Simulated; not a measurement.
```
Localised basis functions on H-capped ZnSe nanowire along [110] (30 atoms)
1.0
    16.45779    0.00000    0.00000
     0.00000   15.53902    0.00000
     0.00000    0.00000    8.01576
Zn Se H
8 6 16
Direct
  0.49923 0.36974 0.24856
  0.49936 0.36928 0.75443
  0.32714 0.50058 0.99484
  0.49861 0.62973 0.24679
  0.32932 0.49911 0.49969
  0.50033 0.62866 0.74778
  0.67406 0.49890 0.00026
  0.67201 0.49979 0.50020
  0.58459 0.37093 0.99805
  0.58667 0.37021 0.50086
  0.41316 0.49907 0.24853
  0.58601 0.62858 0.99759
  0.41423 0.50088 0.75052
  0.58524 0.62767 0.50168
  0.44579 0.29059 0.24903
  0.63888 0.29389 0.00155
  0.44475 0.29053 0.74738
  0.63991 0.29356 0.49690
  0.27312 0.42052 0.00365
  0.27330 0.58149 0.00333
  0.44499 0.70858 0.24951
  0.63739 0.70651 0.00026
  0.27316 0.58117 0.50088
  0.27307 0.41715 0.50232
  0.44333 0.71163 0.75087
  0.63673 0.70398 0.49778
  0.72694 0.50175 0.15912
  0.72519 0.50107 0.84812
  0.72483 0.50089 0.34269
  0.72468 0.50290 0.65816
# method: Kohn-Sham DFT, PBE, PAW (set soft_2), plane waves (and 3 further levels or steps)
# program: unnamed code
# settings of one run: cutoff 420 eV, 1×1×2 k-mesh, Fermi-Dirac occupations, smearing width 0.025 eV, threads 4, repeats 1×1×1, PAW set soft 2
# cost: 13 runs, 41 min in all on 4 threads of Arm Neoverse N1, shared host (the runs of this entry)
# notes: The program’s warnings: xc potential rough in thin density. 5 levels are partly filled by over 2 % (on the run’s k-points), and the list of levels jumps by 1.3 eV between +1.28 and +2.56 eV: the Fermi level sits among few, sparse states, as at a band edge, among defect levels or in a metal whose levels bunch into shells on a coarse mesh. The geometry was built by rule and isn’t relaxed at this level: its force components are 0.48 eV/Å r.m.s. Beside vacuum, support functions can miss their usual error bounds without a warning.
# free energy per atom: -1987.0943 eV/atom
# r.m.s. force component: 0.4813 eV/Å
# wall time of the 13 DFT runs: 41 min
```

[Logs are printed without paths, hosts, clocks, repeated set-up lines and the standing remarks that a program may print on its own settings, such as how far it seeks lower states.]

[Hosts, paths, dates, database ids (printed as entryN), source tags and the programs' standing remarks are cut or masked in the printed files.]
